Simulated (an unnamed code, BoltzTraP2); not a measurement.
## What limits the mobility in Ca2C (invented, antifluorite type): zone-centre phonons and dielectric response

unnamed code; DFT LDA, scalar-relativistic, plane waves, PAW.

Polar scattering is set by the two dielectric constants and the longitudinal optical modes, which linear response at the zone centre gives.

Input file input.yaml:

```yaml
crystal:
  lattice:
    - [0.0, 3.0584381219, 3.0584381219]
    - [3.0584381219, 0.0, 3.0584381219]
    - [3.0584381219, 3.0584381219, 0.0]
  atoms:
    - { symbol: C, position: [0.0, 0.0, 0.0] }
    - { symbol: Ca, position: [0.25, 0.25, 0.25] }
    - { symbol: Ca, position: [0.75, 0.75, 0.75] }
kpoints:
  mp_grid: { grid: [10, 10, 10] }
hamiltonian:
  xc: lda
scf:
  occupations: { method: fixed }
output:
  eigenvalues: true
phonons:
  method: dfpt
  dielectric: true
  rigid_motions: translations
```

Launch:

```sh
dft run input.yaml --threads 2 --pin off --max-ram 5120MiB --backend cpu --events-out ev --progress --plain --runs-dir out
```

**Question.** What does this run give for the Born charge?

Neutrality makes the Born charges add up to zero. The most electronegative element, C, alone carries negative charge. Symmetry leaves 2 kinds of site among the 3 atoms, and equivalent atoms share their principal values.

ε∞:

```
16.38  0.00  0.00
 0.00 16.38  0.00
 0.00  0.00 16.38
```

ε₀ (ions relaxed, fixed cell):

```
40.51  0.00  0.00
 0.00 40.51  0.00
 0.00  0.00 40.51
```

Born charge (rows field, columns displacement) (e), principal values of the symmetric part by kind of site:

| atom | atoms with these values | low | middle | high | mean |
| --- | --- | --- | --- | --- | --- |
| C1 | 1 | -4.50 | -4.50 | -4.50 | -4.50 |
| Ca2 | 2 | 2.25 | 2.25 | 2.25 | 2.25 |

In full for Ca2:

```
2.25 0.00 0.00
0.00 2.25 0.00
0.00 0.00 2.25
```

Transverse modes. Lines of the infrared spectrum (strongest = 100):

| position (cm⁻¹) | label | IR intensity ((D/A)^2/amu), degenerate modes summed, relative |
| --- | --- | --- |
| 226 | T2g | 0.0 |
| 263 | T1u | 100 |

No LO-TO term; unit eigenvectors of the mass-weighted matrix. The modes at Γ (shares of kinetic energy by element, %):

| mode | frequency (cm⁻¹) | symmetry | C % | Ca % |
| --- | --- | --- | --- | --- |
| 1 | 0.0 | T1u | 13 | 87 |
| 2 | 0.0 | T1u | 13 | 87 |
| 3 | 0.0 | T1u | 13 | 87 |
| 4 | 225.8 | T2g | 0 | 100 |
| 5 | 225.8 | T2g | 0 | 100 |
| 6 | 225.8 | T2g | 0 | 100 |
| 7 | 262.7 | T1u | 87 | 13 |
| 8 | 262.7 | T1u | 87 | 13 |
| 9 | 262.7 | T1u | 87 | 13 |

Displacements in mode 5 (225.8 cm⁻¹), the largest set to 1:
```
C1   0.00  0.00  0.00
Ca2 -0.11  1.00  0.52
Ca3  0.11 -1.00 -0.52
```

Displacements in mode 8 (262.7 cm⁻¹), the largest set to 1:
```
C1   0.00  0.00  1.00
Ca2  0.00  0.00 -0.15
Ca3  0.00  0.00 -0.15
```

Measured cost: 98 s on 2 threads of Arm Neoverse N1, shared host (unnamed code, DFPT phonons, LDA, Ca2C, 3 atoms, k-mesh 10×10×10, cutoff 420 eV).

[Launcher and loader lines and one remark on files are left out of these logs.]

[Logs are printed without paths, hosts, clocks, repeated set-up lines and the standing remarks that a program may print on its own settings, such as how far it seeks lower states.]

[Hosts, paths, dates, database ids (printed as entryN), source tags and the programs' standing remarks are cut or masked in the printed files.]
